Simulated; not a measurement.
# Quasiparticle gap of MoSTe/MoSTe (bilayer of trigonal-prismatic sheets), part 2 of 2

Wanted: the fundamental gap of MoSTe/MoSTe (bilayer of trigonal-prismatic sheets) with a many-body correction, and what it costs.

HSE06, then G0W0 on it, plane waves, PAW. Known limits of the many-body steps: not at the basis limit; coarse mesh for a sheet; no spin-orbit coupling.

So far. Step 2 (HSE06 levels on the mesh and at the corners of the zone): The gap is indirect, with the least direct gap 0.99 eV higher.

In doubt: masses and optical values from hybrid runs of this build are listed as unsure, which bears on the screening that GW takes from such a start.

**3. G0W0 on the 6×6×1 mesh**

Now the one-shot GW correction: screening in the RPA, then the self-energy of the levels asked for. This step takes PAW set soft_1 files.

This step: G0W0 on HSE06, plane waves, PAW; PAW set soft_1.

input.yaml reads:

```yaml
crystal:
  lattice:
    - [3.3255730885, 0.0, 0.0]
    - [-1.6627865443, 2.8800307768, 0.0]
    - [0.0, 0.0, 43.7]
  atoms:
    - { symbol: Mo, position: [0.3333333333, 0.6666666667, 0.4264912392] }
    - { symbol: S, position: [0.6666666667, 0.3333333333, 0.460264441] }
    - { symbol: Te, position: [0.6666666667, 0.3333333333, 0.3827576964] }
    - { symbol: Mo, position: [0.3333333333, 0.6666666667, 0.5735087608] }
    - { symbol: S, position: [0.6666666667, 0.3333333333, 0.539735559] }
    - { symbol: Te, position: [0.6666666667, 0.3333333333, 0.6172423036] }
  periodic: [true, true, false]
kpoints:
  mp_grid: { grid: [6, 6, 1] }
hamiltonian:
  xc: hse06
  pseudopotentials: { kind: paw, paw: { folder: soft_1 } }
scf:
  occupations: { method: fixed }
gw:
  n_empty_bands: 286
  ecut_chi: 45
  qp_bands: [v2, c2]
  qp_kpoints: band_edges
  screening: { model: contour_deformation }
```

Started as:

```
$ dft run input.yaml --threads 8 --pin off --max-ram 17510MiB --backend cpu --events-out ev --progress --plain --runs-dir out
```

Numbers of over 12 decimals in the logs are rounded to 6 here.

Log:

```text
[...]
Crystal: 6 atoms, lattice volume = 418.548 Å³
Basis set: ecut = 420 eV, 8295 PW (Γ)
Bands: 44, of which v1, the nominal top of the filled ones, is band 36 counted from 1 (35 counted from 0)
Symmetry: 12 space group operations
[...]
k-points: 7 of 36 (time reversal used)
[...]
SCF iter  12: F=-25679.332576 eV  HF=-25679.332597 eV  |F-HF|=2.12e-5  |Δ(HF+E_count)|=   8.40e-6  Δρ=1.89e-5  dr2=2.22e-5  ethr=9.65e-8  ⟨swp⟩=3.6  Hψ=775  notcnv=0
SCF 1 stopped early in 12 iterations: F = -25679.332576 eV  dr2 = 2.22e-5
[...]
Frozen-core exchange: fock
SCF iter   1: F=—  HF=-25693.168968 eV  |F-HF|=—  |Δ(HF+E_count)|=         —  Δρ=6.23e-3  dr2=3.51e-1  ethr=3.08e-7  ⟨swp⟩=9.4  Hψ=1790  notcnv=0
[...]
SCF iter   7: F=-25693.122428 eV  HF=-25693.122429 eV  |F-HF|=8.22e-7  |Δ(HF+E_count)|=   2.38e-5  Δρ=5.00e-5  dr2=9.16e-6  ethr=2.58e-7  ⟨swp⟩=3.1  Hψ=713  notcnv=0
SCF 2 stopped early in 7 iterations: F = -25693.122428 eV  dr2 = 9.16e-6
hybrid outer 1: dexx = +1.799e-2 eV, tail = 7.47e-5 eV
[...]
Frozen-core exchange: fock
SCF iter   1: F=—  HF=-25693.122250 eV  |F-HF|=—  |Δ(HF+E_count)|=         —  Δρ=2.84e-5  dr2=6.67e-6  ethr=5.19e-7  ⟨swp⟩=3.6  Hψ=702  notcnv=0
[...]
SCF iter   5: F=-25693.122251 eV  HF=-25693.122251 eV  |F-HF|=5.78e-10  |Δ(HF+E_count)|=   2.08e-8  Δρ=4.72e-7  dr2=5.60e-9  ethr=1.68e-10  ⟨swp⟩=3.0  Hψ=763  notcnv=0
SCF 3 converged in 5 iterations: F = -25693.122251 eV  dr2 = 5.60e-9
[...]
NSCF: frozen V_eff on 7 k-points
Exchange-term sweep: 0 of 7 (spin, k) points
Exchange-term sweep: 1 of 7 (spin, k) points
Exchange-term sweep: 2 of 7 (spin, k) points
Exchange-term sweep: 3 of 7 (spin, k) points
Exchange-term sweep: 4 of 7 (spin, k) points
Exchange-term sweep: 5 of 7 (spin, k) points
Exchange-term sweep: 6 of 7 (spin, k) points
Exchange-term sweep: 7 of 7 (spin, k) points
G₀W₀ screening: q 1/7
[... further progress lines ...]
[...]
Free energy (F): -25693.122251 eV
Frozen-core exchange: fock
[...]
Internal energy: -25693.122251 eV  (E = F + TS)
E sigma→0 (E₀):  -25693.122251 eV
Fermi energy:    -4.168613 eV
[...]
--- Band table (eV; the first three rows and the last of 7) ---
  k-point 0: bands = [... 32 lower, -5.7932, -5.7932, -5.1888, -4.1686, -1.5105, -1.5105, -1.4091, -1.4091]
  k-point 1: bands = [... 32 lower, -6.0456, -6.0441, -5.3336, -4.6988, -2.2937, -2.1916, -1.7571, -1.5772]
  k-point 2: bands = [... 32 lower, -6.0023, -5.7329, -5.7219, -5.6165, -2.8868, -2.7801, -2.3208, -2.2837]
  k-point 6: bands = [... 32 lower, -7.3794, -6.9593, -5.0806, -5.0684, -3.0991, -3.0982, -2.1118, -1.9132]
  the weakly bound empty levels are not read free of the cell's end (exact_exchange)
  guard bands above this table: 4 of the run's 44 bands. The solve was not asked for them (output.publish_guard_bands: true or output.eigenvalues: true publishes all)
--- G₀W₀: contour deformation, 7 samples at zero and on the imaginary axis and 1 off it, 36 q-points, 286 empty bands' worth ---
  eigenvalues of the whole cell's RPA ε∞ on this k-mesh (on a slab, of 1 + 4πα/V) = 1.2517, 5.0600, 5.0600; static W/v taken at q = 0 is 0.346272
  gw.qp_kpoints: band_edges: 6 of 7 stored k-points solved, in 1 pass; an edge of the gap read off the rows below is read off those points alone
    valence top: of the k-points left out ik 3 came nearest to being solved in a further pass, in band 35 (counted from 1, as in the quasiparticle table): it holds the edge there only if its correction is more favourable than any solved in that band by at least 1.226 eV; those differ by 0.097 eV
    conduction bottom: of the k-points left out ik 3 came nearest to being solved in a further pass, in band 37 (counted from 1, as in the quasiparticle table): it holds the edge there only if its correction is more favourable than any solved in that band by at least 0.632 eV; those differ by 0.178 eV
    ik  band        ε_KS         Σx   Σc(E_QP)       V_xc       Z   E_QP_lin       E_QP  E_QP is
     0    35     -5.1888   -17.9306     1.1692   -17.1928  0.7419    -4.7608    -4.7573  root
     0    36     -4.1686   -18.8509     1.0374   -18.3247  0.7524    -3.6606    -3.6574  root
     0    37     -1.5105   -13.5456    -3.6036   -17.7806  0.7427    -0.8679    -0.8793  root
     0    38     -1.5105   -13.5456    -3.6036   -17.7806  0.7427    -0.8679    -0.8793  root
     1    35     -5.3336   -18.4343     1.3650   -17.5606  0.7406    -4.8470    -4.8423  root
     1    36     -4.6988   -18.8293     1.3012   -18.0538  0.7511    -4.1772    -4.1731  root
     1    37     -2.2937   -12.5774    -3.2722   -16.4347  0.7591    -1.6987    -1.7086  root
     1    38     -2.1916   -12.7743    -3.3096   -16.7071  0.7589    -1.5570    -1.5684  root
     2    35     -5.7219   -18.5090     1.4461   -17.5687  0.7553    -5.2205    -5.2160  root
     2    36     -5.6165   -18.4882     1.5746   -17.4250  0.7423    -5.1101    -5.1050  root
     2    37     -2.8868   -13.3343    -3.3881   -17.3473  0.7521    -2.2527    -2.2619  root
     2    38     -2.7801   -13.4520    -3.3999   -17.4926  0.7514    -2.1293    -2.1394  root
     4    35     -5.4375   -18.7914     1.4198   -17.9001  0.7443    -4.9142    -4.9090  root
     4    36     -5.1729   -18.8270     1.4367   -17.9212  0.7497    -4.6466    -4.6419  root
     4    37     -3.1391   -13.0840    -3.0980   -16.8095  0.7602    -2.5035    -2.5117  root
     4    38     -3.0097   -13.4601    -3.1409   -17.2700  0.7582    -2.3308    -2.3408  root
     5    35     -5.3345   -18.2074     1.0802   -17.6143  0.7476    -4.8514    -4.8474  root
     5    36     -5.2235   -18.4242     1.0856   -17.8453  0.7482    -4.7210    -4.7168  root
     5    37     -2.8444   -14.0400    -3.3393   -18.0400  0.7477    -2.1733    -2.1837  root
     5    38     -2.7522   -14.1604    -3.3625   -18.1947  0.7461    -2.0690    -2.0805  root
     6    35     -5.0806   -18.2236     0.6871   -18.0263  0.7475    -4.5943    -4.5908  root
     6    36     -5.0684   -18.2411     0.6789   -18.0559  0.7477    -4.5782    -4.5747  root
     6    37     -3.0991   -15.4374    -3.3105   -19.5115  0.7411    -2.3217    -2.3355  root
     6    38     -3.0982   -15.4446    -3.3082   -19.5165  0.7411    -2.3206    -2.3344  root
```

Elapsed: 5.9 min, on 8 threads of Arm Neoverse V1, shared host; peak memory 10 GiB; 44 min of CPU time.

This step gave:

```yaml
bands_summed: 322
plane_waves_in_the_screening_matrix: 269
q_points_in_the_mesh: 36
g0w0_gap_on_the_mesh: 1.146 eV
k_of_the_valence_top: 0, 0, 0
k_of_the_conduction_bottom: 0.1667, 0.1667, 0
starting_gap_on_the_mesh: 1.030 eV
z_at_the_valence_top: 0.7524
z_at_the_conduction_bottom: 0.7602
least_direct_g0w0_gap_on_the_computed_points: 2.130 eV
```

The gap on the mesh goes from 1.03 eV to 1.15 eV, a correction of +0.12 eV. Between the two edge states, bare exchange in place of the xc potential would open the gap by 4.25 eV, and correlation takes back 4.14 eV. The start differs from the 0.98 eV found before because this mesh misses an edge.

Limits: finite bands, cutoff and mesh; coarse mesh for a sheet; no spin-orbit coupling. v1 is the top filled band, c1 the lowest empty one. The levels before and after the correction (eV, zero at the valence-band top of each column):

|  | conduction bottom | valence top |
| --- | --- | --- |
| HSE06 | 1.03 | 0.00 |
| G0W0 | 1.15 | 0.00 |

|  | level | occupation | energy (eV) |
| --- | --- | --- | --- |
| HSE06 | Γ v2 | 2 | -1.020 |
| HSE06 | Γ v1 | 2 | 0.000 |
| HSE06 | Γ c1-c2 | 0 | 2.658 |
| HSE06 | (0.167 0.167 0) v2 | 2 | -1.269 |
| HSE06 | (0.167 0.167 0) v1 | 2 | -1.004 |
| HSE06 | (0.167 0.167 0) c1 | 0 | 1.030 |
| HSE06 | (0.167 0.167 0) c2 | 0 | 1.159 |
| G0W0 | Γ v2 | 2 | -1.100 |
| G0W0 | Γ v1 | 2 | 0.000 |
| G0W0 | Γ c1-c2 | 0 | 2.778 |
| G0W0 | (0.167 0.167 0) v2 | 2 | -1.252 |
| G0W0 | (0.167 0.167 0) v1 | 2 | -0.984 |
| G0W0 | (0.167 0.167 0) c1 | 0 | 1.146 |
| G0W0 | (0.167 0.167 0) c2 | 0 | 1.317 |

The parts of the quasiparticle energy at the two band edges (eV; QP = start + Σx + Σc − Vxc):

| run | edge | start | Σx | Σc | Vxc | Z | QP |
| --- | --- | --- | --- | --- | --- | --- | --- |
| G0W0 | valence top | -4.17 | -18.85 | 1.04 | -18.32 | 0.75 | -3.66 |
| G0W0 | conduction bottom | -3.14 | -13.08 | -3.10 | -16.81 | 0.76 | -2.51 |

For a hybrid start, Vxc holds its share of exact exchange.

The mesh misses an edge: the HSE06 gap is 1.03 eV on it and 0.98 eV over the chosen points and its own mesh together. Taking the shift of +0.12 eV as rigid gives 1.09 eV for the zone.

**4. Results**

```
HSE06 gap                            : 0.98 eV, indirect
G0W0 gap on the mesh                 : 1.15 eV, from k = Γ to k = (0.167, 0.167, 0.000)
G0W0 gap over the zone (rigid shift) : 1.09 eV
GW settings                          : 6×6×1 mesh, 286 empty bands, screening to 45 eV, PAW set soft_1 files
known limits                         : not at the basis limit; coarse mesh for a sheet; no spin-orbit coupling
```

The correction moves the gap on the mesh from 1.03 eV to 1.15 eV (+0.12 eV): the valence edge shifts by +0.51 eV and the conduction edge by +0.63 eV on the run's own scale; in a sheet such absolute shifts are far from their band limit. Z is 0.75 and 0.76 at the edges, as usual for well-defined quasiparticles. The GW step took 5.9 min, about 4.0 times the 88 s of the HSE06 step. Bands and cutoff are finite, so the gap is not at the basis limit. The miss can reach some tenths of an eV and take either sign; the mesh is an error of its own. The mesh in the plane is coarse for a sheet; gap and any exciton binding can still move on denser ones. The many-body steps are scalar-relativistic: spin-orbit coupling is not in them.

[Paths, hosts, dates, memory and timing lines, banners, echoed tables and standing remarks are left out of the program output.]

[Logs are printed without paths, hosts, clocks, repeated set-up lines and the standing remarks that a program may print on its own settings, such as how far it seeks lower states.]

[Runs of the session that timed out or met a known fault of the program may be left out.]

[Cells called generated may have been cut or substituted from an entry of the Crystallography Open Database or the Materials Project.]

[Hosts, paths, dates, database ids (printed as entryN), source tags and the programs' standing remarks are cut or masked in the printed files.]
